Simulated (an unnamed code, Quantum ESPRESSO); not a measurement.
# Ca(111), 4 layers, one monolayer of Cl on fcc sites: capacitance across a vacuum gap, part 5 of 7

Aim: potential against charge for Ca(111), 4 layers, one monolayer of Cl on fcc sites facing a metal electrode, and the capacitance that follows.

Quantum ESPRESSO 7.5; plane-wave DFT, PBE, GBRV ultrasoft pseudopotentials; geometry by the unnamed code with PAW datasets.

So far. Step 8 (Ground state: charge 0.0809 e): The electrode's potential over the Fermi level goes from 7.146 to 10.278 eV, the far face's from 2.972 to 2.975 eV. Step 8 (Ground state: charge 0.0809 e): Gauss's law asks for a slope of 180.95 q/A = 1.086 eV/Å in the gap; the run gives 1.083.

## 10. Self-consistent run: constant Fermi level -4.5 eV

GC-SCF turns the question round: the Fermi level is set (gcscf_mu, against the electrode) and the charge is found.

File mu0.in:

```
&control
  prefix = 'mu0'
  outdir = './out'
  pseudo_dir = './pseudo'
  calculation = 'scf'
  tprnfor = .true.
/
&system
  ibrav = 0
  nat = 5
  ntyp = 2
  ecutwfc = 40
  ecutrho = 200
  occupations = 'smearing'
  smearing = 'mv'
  degauss = 0.02
  assume_isolated = 'esm'
  esm_bc = 'bc3'
  lgcscf = .true.
  gcscf_mu = -4.5
  gcscf_conv_thr = 0.001
/
&electrons
  conv_thr = 1e-09
  mixing_beta = 0.2
  electron_maxstep = 160
  mixing_mode = 'TF'
  diagonalization = 'rmm-davidson'
  diago_rmm_conv = .false.
  diago_full_acc = .true.
/
ATOMIC_SPECIES
  Ca  40.0780  ca_pbe_v1.uspp.F.UPF
  Cl  35.4500  cl_pbe_v1.4.uspp.F.UPF
CELL_PARAMETERS angstrom
  3.94565583902055 0.00000000000000 0.00000000000000
  1.97282791951028 3.41703819118220 0.00000000000000
  0.00000000000000 0.00000000000000 27.66484350620000
ATOMIC_POSITIONS crystal
  Ca  -0.000000000000 -0.000000000000 -0.123620380539
  Ca  0.333333333333 0.333333333333 -0.007168809039
  Ca  0.666666666667 0.666666666667 0.108813171680
  Ca  -0.000000000000 -0.000000000000 0.227892579153
  Cl  0.333333333333 0.333333333333 0.282905575809
K_POINTS automatic
  6 6 1 0 0 0
```

Command:

```sh
$ OMP_NUM_THREADS=1 mpirun -n 2 pw.x -nk 2 -in mu0.in > mu0.out
```

Output:

```text
[banner, memory and clock lines left out]
Program PWSCF v.7.5 starts
[citation notice left out]

[...]
Message from routine iosys:
[...]
Message from routine setup:
[...]
bravais-lattice index     =            0
     lattice parameter (alat)  =       7.4562  a.u.
     unit-cell volume          =    2517.0617 (a.u.)^3
     number of atoms/cell      =            5
     number of atomic types    =            2
     number of electrons       =        47.00
     number of Kohn-Sham states=           29
     kinetic-energy cutoff     =      40.0000  Ry
     charge density cutoff     =     200.0000  Ry
     scf convergence threshold =      1.0E-09
     mixing beta               =       0.2000
     number of iterations used =            8  TF        mixing
     Exchange-correlation=  SLA  PW   PBX  PBC
                           (   1   4   3   4   0   0   0)

     Effective Screening Medium Method
     Boundary Conditions: Vacuum-Slab-Metal
     total charge in unit cell        =   0.0000
     grid points for fit at edges     =        4

     >>>>> Grand-Canonical SCF is activated <<<<<
     Initial Total Charge  =     0.000000 e
     Target Fermi Energy   =    -4.500000 eV
     Thr. of Fermi Energy  =     0.001000 eV
     Wave-shift of Kerker  =     0.400000 bohr^-1
     Wave-shift of Hartree =     1.500000 bohr^-1
     Mixing Rate of Fermi  =     0.050000

[...]
PseudoPot. # 1 for Ca read from file:
     ./pseudo/ca_pbe_v1.uspp.F.UPF
     Pseudo is Ultrasoft + core correction, Zval = 10.0
     Generated by new atomic code, or converted to UPF format
     Using radial grid of  845 points,  6 beta functions with:
                l(1) =   0
                l(2) =   0
                l(3) =   1
                l(4) =   1
                l(5) =   2
                l(6) =   2
     Q(r) pseudized with  8 coefficients,  rinner =    1.500   1.500   1.500
                                                       1.500   1.500

     PseudoPot. # 2 for Cl read from file:
     ./pseudo/cl_pbe_v1.4.uspp.F.UPF
     Pseudo is Ultrasoft + core correction, Zval =  7.0
     Generated by new atomic code, or converted to UPF format
     Using radial grid of  909 points,  6 beta functions with:
                l(1) =   0
                l(2) =   0
                l(3) =   1
                l(4) =   1
                l(5) =   2
                l(6) =   2
     Q(r) pseudized with  8 coefficients,  rinner =    1.300   1.300   1.300
                                                       1.300   1.300

     atomic species   valence    mass     pseudopotential
     Ca               10.00    40.07800     Ca( 1.00)
     Cl                7.00    35.45000     Cl( 1.00)

      6 Sym. Ops. (no inversion) found

[...]
number of k points=     7  Marzari-Vanderbilt smearing, width (Ry)=  0.0200
[...]
Dense  grid:   120235 G-vectors     FFT dimensions: (  36,  36, 240)

     Smooth grid:    85705 G-vectors     FFT dimensions: (  30,  30, 216)

     Initial potential from superposition of free atoms

     starting charge      46.9782, renormalised to      47.0000

     negative rho (up, down):  1.513E-02 0.000E+00
     Starting wfcs are   44 randomized atomic wfcs

     Self-consistent Calculation

     iteration #  1     ecut=    40.00 Ry     beta= 0.20
     Davidson diagonalization with overlap
     ethr =  1.00E-05,  avg # of iterations = 68.4

     negative rho (up, down):  1.538E-02 0.000E+00

     total energy              =    -333.21022618 Ry
     estimated scf accuracy    <       0.02555556 Ry

     total charge of GC-SCF    =      -0.00476514 e
     the Fermi energy          =      -5.12413872 eV
                        (error :       0.62413872 eV)

     iteration #  2     ecut=    40.00 Ry     beta= 0.20
[...]
negative rho (up, down):  1.563E-02 0.000E+00

[...]
total energy              =    -333.20636816 Ry
     estimated scf accuracy    <       0.01581888 Ry

     total charge of GC-SCF    =      -0.00530279 e
     the Fermi energy          =      -4.54452331 eV
                        (error :       0.04452331 eV)

     iteration #  3     ecut=    40.00 Ry     beta= 0.20
     RMM-DIIS diagonalization
[...]
negative rho (up, down):  1.576E-02 0.000E+00

[...]
total energy              =    -333.19753881 Ry
     estimated scf accuracy    <       0.00712280 Ry

     total charge of GC-SCF    =      -0.00246877 e
     the Fermi energy          =      -4.31556331 eV
                        (error :       0.18443669 eV)

     iteration #  4     ecut=    40.00 Ry     beta= 0.20
     RMM-DIIS diagonalization
[...]
negative rho (up, down):  1.563E-02 0.000E+00

[...]
total energy              =    -333.19122470 Ry
     estimated scf accuracy    <       0.00984129 Ry

     total charge of GC-SCF    =      -0.00340791 e
     the Fermi energy          =      -4.90785993 eV
                        (error :       0.40785993 eV)

     iteration #  5     ecut=    40.00 Ry     beta= 0.20
[...]
negative rho (up, down):  1.528E-02 0.000E+00

[...]
total energy              =    -333.20360665 Ry
     estimated scf accuracy    <       0.00158673 Ry

     total charge of GC-SCF    =      -0.00244991 e
     the Fermi energy          =      -4.41404956 eV
                        (error :       0.08595044 eV)

     iteration #  6     ecut=    40.00 Ry     beta= 0.20
     RMM-DIIS diagonalization
[...]
negative rho (up, down):  1.501E-02 0.000E+00

[...]
total energy              =    -333.20511673 Ry
     estimated scf accuracy    <       0.00068680 Ry

     total charge of GC-SCF    =      -0.00147742 e
     the Fermi energy          =      -4.40859788 eV
                        (error :       0.09140212 eV)

[...]
iteration # 26     ecut=    40.00 Ry     beta= 0.20
     RMM-DIIS diagonalization
[...]
negative rho (up, down):  1.493E-02 0.000E+00

[...]
total energy              =    -333.20467888 Ry
     estimated scf accuracy    <          5.5E-09 Ry

     total charge of GC-SCF    =       0.00579564 e
     the Fermi energy          =      -4.49961405 eV
                        (error :       0.00038595 eV)

     iteration # 27     ecut=    40.00 Ry     beta= 0.20
     RMM-DIIS diagonalization
[...]
negative rho (up, down):  1.494E-02 0.000E+00

[...]
total energy              =    -333.20465511 Ry
     estimated scf accuracy    <          1.5E-09 Ry

     total charge of GC-SCF    =       0.00582860 e
     the Fermi energy          =      -4.49995197 eV
                        (error :       0.00004803 eV)

     iteration # 28     ecut=    40.00 Ry     beta= 0.20
     RMM-DIIS diagonalization
[...]
negative rho (up, down):  1.494E-02 0.000E+00

[...]
total energy              =    -333.20467372 Ry
     estimated scf accuracy    <          1.1E-09 Ry

     total charge of GC-SCF    =       0.00582436 e
     the Fermi energy          =      -4.49998215 eV
                        (error :       0.00001785 eV)

     iteration # 29     ecut=    40.00 Ry     beta= 0.20
     RMM-DIIS diagonalization
[...]
negative rho (up, down):  1.496E-02 0.000E+00

[...]
End of self-consistent calculation

          k = 0.0000 0.0000 0.0000 ( 10791 PWs)   bands (ev):

   -47.0094 -46.7616 -46.6198 -46.6059 -28.0376 -27.9087 -27.9087 -27.7635
   -27.7320 -27.7320 -27.6106 -27.5648 -27.5648 -27.5458 -27.5397 -27.5397
   -21.2604  -9.9467  -9.1309  -9.1309  -8.2691  -7.5786  -6.5514  -5.2587
    -4.2399  -3.5046  -2.7952  -2.4195  -2.4195

          k = 0.0000 0.1925 0.0000 ( 10807 PWs)   bands (ev):

   -47.0075 -46.7593 -46.6178 -46.6041 -28.0343 -27.9321 -27.9144 -27.7752
   -27.7452 -27.7387 -27.6074 -27.5867 -27.5708 -27.5638 -27.5451 -27.5438
   -21.2160  -9.8167  -9.4884  -9.1822  -7.8703  -7.1983  -6.1977  -5.0166
    -4.0853  -3.4569  -2.9784  -2.8442  -2.7584

[...]
the Fermi energy is    -4.5001 ev

!    total energy              =    -333.20476559 Ry
     estimated scf accuracy    <          5.5E-10 Ry

!    total charge of GC-SCF    =       0.00580404 e
     smearing contrib. (-TS)   =      -0.00441189 Ry
     internal energy E=F+TS    =    -333.20035370 Ry

     The total energy is F=E-TS. E is the sum of the following terms:
     one-electron contribution =  -20011.44253929 Ry
     hartree contribution      =    9993.37648147 Ry
     xc contribution           =     -56.60805038 Ry
     ewald contribution        =    9741.47567415 Ry
     pot.stat. contrib. (-muN) =      -0.00191965 Ry

     convergence has been achieved in  29 iterations

     negative rho (up, down):  1.496E-02 0.000E+00

     Forces acting on atoms (cartesian axes, Ry/au):

     atom    1 type  1   force =     0.00000000    0.00000000    0.00273706
     atom    2 type  1   force =     0.00000000    0.00000000   -0.00295005
     atom    3 type  1   force =     0.00000000    0.00000000   -0.00047904
     atom    4 type  1   force =     0.00000000    0.00000000    0.00158303
     atom    5 type  2   force =     0.00000000    0.00000000   -0.00105138

     Total force =     0.004476     Total SCF correction =     0.000703
     SCF correction compared to forces is large: reduce conv_thr to get better values

[...]
```

Hardware: 2 MPI ranks of Arm Neoverse V2, shared host.

Read from the output:

- Fermi energy: -4.500 eV
- charge found by GC-SCF: 0.005804 e
- vacuum line at the lower end of the cell, over the Fermi level: 2.986 eV
- slope of the potential above: 0.07769 eV/Å
- vacuum line at the upper end of the cell, over the Fermi level: 4.500 eV

Electrostatic potential energy of an electron; zero at the Fermi level. The potential energy, planar mean by z:

```
z (Å)  potential energy, planar mean (eV)
  -13                                2.99
  -12                                2.99
  -11                                2.99
  -10                                2.99
   -9                                2.99
   -8                                2.98
   -7                                2.95
   -6                                2.75
   -5                                1.53
   -4                               -4.95
   -3                               -7.15
   -2                                1.48
   -1                               -1.71
    0                               -10.3
    1                               0.914
    2                             -7.4e-5
    3                               -11.5
    4                             -0.0713
    5                                1.43
    6                               -9.36
    7                               -4.70
    8                               -8.82
    9                                3.45
   10                                4.18
   11                                4.28
   12                                4.36
   13                                4.43
```

Gauss's law asks for a slope of 180.95 q/A = 0.078 eV/Å in the gap; the run gives 0.078.

## 11. Ground state: constant Fermi level -5.5 eV

mu1.in, as its differences from the input of step 10:

```diff
@@ -1,3 +1,3 @@
 &control
-  prefix = 'mu0'
+  prefix = 'mu1'
   outdir = './out'
@@ -19,3 +19,3 @@
   lgcscf = .true.
-  gcscf_mu = -4.5
+  gcscf_mu = -5.5
   gcscf_conv_thr = 0.001
```

Command:

```sh
$ OMP_NUM_THREADS=1 mpirun -n 2 pw.x -nk 2 -in mu1.in > mu1.out
```

Output:

```text
[banner, memory and clock lines left out]
Program PWSCF v.7.5 starts
[...]
Message from routine iosys:
[...]
Message from routine setup:
[...]
number of electrons       =        47.00
     number of Kohn-Sham states=           29
     kinetic-energy cutoff     =      40.0000  Ry
     charge density cutoff     =     200.0000  Ry
[...]
number of k points=     7  Marzari-Vanderbilt smearing, width (Ry)=  0.0200
[...]
Dense  grid:   120235 G-vectors     FFT dimensions: (  36,  36, 240)
[...]
negative rho (up, down):  1.513E-02 0.000E+00
     Starting wfcs are   44 randomized atomic wfcs
[...]
negative rho (up, down):  1.538E-02 0.000E+00
[...]
estimated scf accuracy    <       0.02389048 Ry
[...]
the Fermi energy          =      -5.17413872 eV
[...]
negative rho (up, down):  1.548E-02 0.000E+00
[...]
estimated scf accuracy    <       0.02140009 Ry
[...]
the Fermi energy          =      -5.64476921 eV
[...]
negative rho (up, down):  1.577E-02 0.000E+00
[...]
estimated scf accuracy    <       0.01072780 Ry
[...]
the Fermi energy          =      -5.15822151 eV
[...]
negative rho (up, down):  1.549E-02 0.000E+00
[...]
estimated scf accuracy    <       0.00654111 Ry
[...]
the Fermi energy          =      -5.73296675 eV
[...]
negative rho (up, down):  1.521E-02 0.000E+00
[...]
estimated scf accuracy    <       0.00216039 Ry
[...]
the Fermi energy          =      -5.24581151 eV
[...]
negative rho (up, down):  1.508E-02 0.000E+00
[...]
estimated scf accuracy    <       0.00062123 Ry
[...]
the Fermi energy          =      -5.44974046 eV
[...]
negative rho (up, down):  1.484E-02 0.000E+00
[...]
estimated scf accuracy    <       0.00060447 Ry
[...]
the Fermi energy          =      -5.53239101 eV
[...]
negative rho (up, down):  1.483E-02 0.000E+00
[...]
estimated scf accuracy    <       0.00007005 Ry
[...]
the Fermi energy          =      -5.44430646 eV
[...]
negative rho (up, down):  1.500E-02 0.000E+00
[...]
estimated scf accuracy    <       0.00003333 Ry
[...]
the Fermi energy          =      -5.46935814 eV
[...]
negative rho (up, down):  1.500E-02 0.000E+00
[...]
estimated scf accuracy    <       0.00001264 Ry
[...]
the Fermi energy          =      -5.49308862 eV
[...]
negative rho (up, down):  1.496E-02 0.000E+00
[...]
estimated scf accuracy    <       0.00000890 Ry
[...]
the Fermi energy          =      -5.48734833 eV
[...]
negative rho (up, down):  1.496E-02 0.000E+00
[...]
estimated scf accuracy    <       0.00000979 Ry
[...]
the Fermi energy          =      -5.49023545 eV
[...]
negative rho (up, down):  1.493E-02 0.000E+00
[...]
estimated scf accuracy    <       0.00000321 Ry
[...]
the Fermi energy          =      -5.49284862 eV
[...]
negative rho (up, down):  1.493E-02 0.000E+00
[...]
estimated scf accuracy    <       0.00000115 Ry
[...]
the Fermi energy          =      -5.49118981 eV
[...]
negative rho (up, down):  1.493E-02 0.000E+00
[...]
estimated scf accuracy    <       0.00000176 Ry
[...]
the Fermi energy          =      -5.49549223 eV
[...]
negative rho (up, down):  1.492E-02 0.000E+00
[...]
estimated scf accuracy    <       0.00000040 Ry
[...]
the Fermi energy          =      -5.49436761 eV
[...]
negative rho (up, down):  1.493E-02 0.000E+00
[...]
estimated scf accuracy    <       0.00000033 Ry
[...]
the Fermi energy          =      -5.49481565 eV
[...]
negative rho (up, down):  1.494E-02 0.000E+00
[...]
estimated scf accuracy    <       0.00000012 Ry
[...]
the Fermi energy          =      -5.49488143 eV
[...]
negative rho (up, down):  1.494E-02 0.000E+00
[...]
estimated scf accuracy    <       0.00000008 Ry
[...]
the Fermi energy          =      -5.49669215 eV
[...]
negative rho (up, down):  1.493E-02 0.000E+00
[...]
estimated scf accuracy    <       0.00000006 Ry
[...]
the Fermi energy          =      -5.49708699 eV
[...]
negative rho (up, down):  1.493E-02 0.000E+00
[...]
estimated scf accuracy    <       0.00000003 Ry
[...]
the Fermi energy          =      -5.49809341 eV
[...]
negative rho (up, down):  1.493E-02 0.000E+00
[...]
estimated scf accuracy    <       0.00000002 Ry
[...]
the Fermi energy          =      -5.49856780 eV
[...]
negative rho (up, down):  1.493E-02 0.000E+00
[...]
estimated scf accuracy    <       0.00000002 Ry
[...]
the Fermi energy          =      -5.49872759 eV
[...]
negative rho (up, down):  1.493E-02 0.000E+00
[...]
estimated scf accuracy    <          9.5E-09 Ry
[...]
the Fermi energy          =      -5.49930518 eV
[...]
negative rho (up, down):  1.494E-02 0.000E+00
[...]
estimated scf accuracy    <          7.4E-09 Ry
[...]
the Fermi energy          =      -5.49942444 eV
[...]
negative rho (up, down):  1.494E-02 0.000E+00
[...]
estimated scf accuracy    <          2.9E-09 Ry
[...]
the Fermi energy          =      -5.50007767 eV
[...]
negative rho (up, down):  1.495E-02 0.000E+00
[...]
estimated scf accuracy    <          1.7E-09 Ry
[...]
the Fermi energy          =      -5.50011205 eV
[...]
negative rho (up, down):  1.497E-02 0.000E+00
[...]
the Fermi energy is    -5.5001 ev
!    total energy              =    -333.20567459 Ry
     estimated scf accuracy    <          9.0E-10 Ry
!    total charge of GC-SCF    =       0.01890925 e
     smearing contrib. (-TS)   =      -0.00443960 Ry
     internal energy E=F+TS    =    -333.20123499 Ry
[...]
one-electron contribution =  -20008.04023334 Ry
     hartree contribution      =    9989.97202008 Ry
     xc contribution           =     -56.60105197 Ry
     ewald contribution        =    9741.47567415 Ry
[...]
convergence has been achieved in  28 iterations
     negative rho (up, down):  1.497E-02 0.000E+00
[...]
Total force =     0.006692     Total SCF correction =     0.000186
[...]
```

Read from the output:

- Fermi energy: -5.500 eV
- charge found by GC-SCF: 0.01891 e
- vacuum line at the lower end of the cell, over the Fermi level: 2.977 eV
- slope of the potential above: 0.2531 eV/Å
- vacuum line at the upper end of the cell, over the Fermi level: 5.500 eV

Gauss's law asks for a slope of 180.95 q/A = 0.254 eV/Å in the gap; the run gives 0.253.

(Continued in part 6 of 7.)

[Logs are printed without paths, hosts, clocks, repeated set-up lines and the standing remarks that a program may print on its own settings, such as how far it seeks lower states.]

[Hosts, paths, dates, database ids (printed as entryN), source tags and the programs' standing remarks are cut or masked in the printed files.]

[Maps of the electrostatic potential energy from the unnamed code leave out the sawtooth potential of an applied field or a dipole correction, so their vacuum need not be flat; planar profiles and work functions include it.]
